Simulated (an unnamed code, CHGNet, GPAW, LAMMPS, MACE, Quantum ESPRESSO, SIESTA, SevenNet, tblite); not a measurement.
# Glassy 43SiO2-29B2O3-14K2O-14Al2O3 (mol %) (81 atoms) in GPAW, part 2 of 2

Wanted: GPAW inputs and outputs for glassy 43SiO2-29B2O3-14K2O-14Al2O3 (mol %) (81 atoms), checked against a plane-wave reference.

Program: GPAW 26.7.0; the method stands at each step. Banners, paths, timers and routine set-up lines are dropped from the logs unmarked, and long logs keep their key lines alone; longer cuts are marked.

So far. Step 3 (PBE, grid h 0.2 Å): Against the first run (26 %), the force difference from the reference is 12 % (18 SCF steps against 10). Step 4 (PBE, LCAO dzp, h 0.18 Å, other mixer settings): Against the first run (26 %), the force difference from the reference is 26 %: another solver or mixer reaches the same state.

**5. PBE, LCAO dzp, h 0.15 Å**

Method: Kohn-Sham DFT, PBE, PAW, atomic orbitals (dzp).

The input, run.py:

```python
import numpy as np
from ase.io import read
from gpaw import GPAW, FermiDirac
from ase.parallel import parprint as print

atoms = read("structure.xyz")
atoms.calc = GPAW(
    mode="lcao",
    basis="dzp",
    h=0.15,
    xc="PBE",
    kpts={"size": (1, 1, 1), "gamma": True},
    occupations=FermiDirac(0.05),
    maxiter=200,
    symmetry={"point_group": False},
    txt="gpaw.txt",
)
energy = atoms.get_potential_energy(force_consistent=True)
forces = atoms.get_forces()
print(f"energy {energy:.6f} eV")
print("forces (eV/A)")
for i, (a, f) in enumerate(zip(atoms, forces)):
    print(f"{i:4d} {a.symbol:2s} {f[0]:10.5f} {f[1]:10.5f} {f[2]:10.5f}")
print(f"Fermi level {atoms.calc.get_fermi_level():.4f} eV")
for k in range(len(atoms.calc.get_ibz_k_points())):
    for s in range(atoms.calc.get_number_of_spins()):
        e = atoms.calc.get_eigenvalues(kpt=k, spin=s)
        n = np.searchsorted(e, atoms.calc.get_fermi_level())
        print(f"k {k} spin {s} levels about the Fermi level:", np.round(e[max(n - 6, 0):n], 4).tolist(), "|", np.round(e[n:n + 6], 4).tolist())
```

The input, structure.xyz:

```xyz
81
Lattice="10.27958 0.00000 0.00000 0.00000 10.27958 0.00000 0.00000 0.00000 10.27958" Properties=species:S:1:pos:R:3 pbc="T T T"
[... 81 atom lines left out: the same atoms as in the first run ...]
```

On the command line:

```console
OMP_NUM_THREADS=1 mpirun -np 2 gpaw python run.py > output.txt
```

Log:

```text
energy -564.991761 eV
forces (eV/A)
   0 Si    0.11532   -0.44801   -0.85520
   1 Si   -0.64098    0.14092    0.08545
   2 Si   -0.50814   -1.41033    0.85634
   3 Si   -2.15798   -1.55682    1.43518
   4 Si   -1.84359    0.50776   -1.51858
   5 Si    0.44007    1.78822   -1.09952
   6 Si   -1.23513   -1.41764   -1.44958
   7 Si    2.60867   -2.38003    0.34788
   8 Si   -0.97749    1.35821    2.01165
   9 B     0.74866    2.37675   -3.44291
  10 B    -2.24602    0.18523   -2.47407
  11 B     2.25075    1.06574   -1.82258
  12 B    -1.13160   -0.36339   -0.66696
  13 B     1.49414    1.27507    1.47702
  14 B    -0.02701   -0.39927    1.92467
  15 B     0.23895    0.45812   -0.23926
  16 B    -0.48812    0.41160    0.03740
  17 B    -1.34839    0.45987    1.60106
  18 B    -1.27699    2.23766    0.02718
  19 B     0.86833   -0.79404    1.43070
  20 B     1.73226   -0.77968    1.25908
  21 K    -0.86481    0.55816    0.78513
  22 K     0.57807    2.87892   -1.05039
  23 K    -0.84216   -0.10418   -1.50320
[...]
73 O     0.06085   -0.31066   -0.71342
  74 O    -0.02350   -1.15473    0.30336
  75 O     1.67508   -0.37608   -0.46854
  76 O    -0.32304    0.31340    0.02627
  77 O    -0.40511   -0.62348   -0.98270
  78 O     1.47320    0.85060    0.00906
  79 O    -0.15526   -0.95347   -2.63077
  80 O     0.59654   -1.02351   -0.90329
Fermi level 4.0907 eV
k 0 spin 0 levels about the Fermi level: [2.2076, 2.3306, 2.4519, 2.4912, 2.7134, 2.8202] | [5.5296, 6.5712, 6.8507, 7.4068, 7.464, 7.6924]
```

gpaw.txt:

```text
Input parameters:
  mode=LCAO(),
  basis={'default': 'dzp'},
  h=0.15,
  kpts=MonkhorstPack(size=(1, 1, 1), gamma=True),
  maxiter=200,
  occupations=Occupations(name='fermi-dirac', width=0.05, fixmagmom=False),
  symmetry=Symmetry(point_group=False),
  xc=XC(name='PBE')
Unit cell  # Å
| periodic |         x |         y |         z |   lengths |    angles |
[... lines left out ...]
  Fermi-Dirac:
[... lines left out ...]
convergence criteria:
- Maximum [total energy] change in last 3 cyles: 0.0005 eV / valence electron
[... lines left out ...]
Converged in 10 steps
[... lines left out ...]
  Kinetic:         595.406742
  Coulomb:        -535.468684
  Zero:              1.580279
  External:          0.000000
  Xc:             -626.510099
  Entropy:          -0.000000
  Spinorbit:         0.000000
  ----------------------------
  Free energy:    -564.991761
  Extrapolated:   -564.991761
dipole moment: (22.626098, 1.436389, 16.157327)  # |e|*Ang
Fermi level: 4.091
Eigenvalues  # (at kpt = [0.000, 0.000, 0.000])
| band index |      eig [eV] | occ [0-2] |
|------------|---------------|-----------|
|          0 |       -29.047 |     2.000 |
|        ... |               |           |
|        208 |         1.996 |     2.000 |
|        209 |         2.118 |     2.000 |
[...]
|        223 |         7.868 |     0.000 |
|        ... |               |           |
|        263 |        11.306 |     0.000 |
Gap: 2.709 eV
Transition (v -> c):
  (s=0, k=0, n=215, [0.00, 0.00, 0.00]) -> (s=0, k=0, n=216, [0.00, 0.00, 0.00])
No difference between direct/indirect transitions
```

Compared with the plane-wave run:

- r.m.s. force component: 1.217 eV/Å
- r.m.s. difference of force components: 280.3 meV/Å
- longest difference of force vectors: 940.5 meV/Å
- force difference over r.m.s. force: 25.98 %
- slope of forces against the reference's: 1.102
- correlation of force components: 0.9773
- gap (highest filled to lowest empty level): 2.709 eV
- gap difference: -0.1326 eV
- energy less the same-level run's: -59.99 meV/atom
- r.m.s. force difference from the same-level run: 29.84 meV/Å

This run lies far from the reference in forces at the same functional.

Against the first run (26 %), the force difference from the reference is 26 %: the change moves forces by 30 meV/Å r.m.s., so most of the difference comes from elsewhere.

**6. The ladder**

Differences are against the plane-wave reference, forces as r.m.s. over components; share is that over the reference's r.m.s. force, slope the least-squares factor from reference forces to these. Total energies of different programs have different zeros and aren't compared.

| run | Δ force, r.m.s. (meV/Å) | share (%) | slope | Δ gap (eV) | cores |
| --- | --- | --- | --- | --- | --- |
| reference | - | - | - | - | 4 |
| GPAW PBE, LCAO dzp, h 0.18 Å | 284 | 26.3 | 1.101 | -0.136 | 1 |
| GPAW PBE, grid h 0.2 Å | 129 | 11.9 | 1.043 | 0.0188 | 2 |
| GPAW PBE, LCAO dzp, h 0.18 Å, other mixer settings | 284 | 26.4 | 1.101 | -0.136 | 2 |
| GPAW PBE, LCAO dzp, h 0.15 Å | 280 | 26.0 | 1.102 | -0.133 | 2 |

Within one program, basis, potentials and functional, energies share a zero. Each run against its twin at the usual cutoff or grid and solver:

| run | twin | Δ energy (meV/atom) | Δ force, r.m.s. (meV/Å) |
| --- | --- | --- | --- |
| GPAW PBE, LCAO dzp, h 0.18 Å, other mixer settings | LCAO dzp, h 0.18 Å | 0 | 2.08 |
| GPAW PBE, LCAO dzp, h 0.15 Å | LCAO dzp, h 0.18 Å | -60.0 | 29.8 |

**7. What came out**

| Property | Result |
| --- | --- |
| nearest in forces | GPAW PBE, grid h 0.2 Å, 12 % |

In words: PBE on plane waves or a grid with other potentials, cutoffs or grids differs from the reference by 12 % (GPAW PBE, grid h 0.2 Å) of the r.m.s. force; potentials, valence shells or grid differ, and the table alone doesn't part them. The PBE runs in local orbitals differ by 26 % in each run; basis, grid and potentials can all enter. GPAW PBE, LCAO dzp, h 0.15 Å stiffens the forces by a factor of 1.10 while following their directions (correlation 0.977); the slopes of the 4 GPAW runs lie between 1.04 and 1.10. At the same functional, gaps differ from the reference's 2.84 eV by between -0.14 and +0.02 eV. The quench rate of 10 K/ps is many orders above laboratory rates, so the cell is likely richer in defects and strain than a real sample. The network of bonds at the start is that of the classical potential that made the cell, and needn't be the one that DFT or experiment would give. The reference's stress is far from hydrostatic: its diagonal is 2.4, 0.3, -0.7 GPa, compression counted positive. The electronic-structure runs sample only Γ, in a cell whose shortest periodic width is 10 Å.

[Also dropped from logs without a mark: logging warnings of Python, and SIESTA's first energy breakdown and zero terms.]

[Logs are printed without paths, hosts, clocks, repeated set-up lines and the standing remarks that a program may print on its own settings, such as how far it seeks lower states.]

[Hosts, paths, dates, database ids (printed as entryN), source tags and the programs' standing remarks are cut or masked in the printed files.]

[This study's Quantum ESPRESSO runs used version 7.5.]
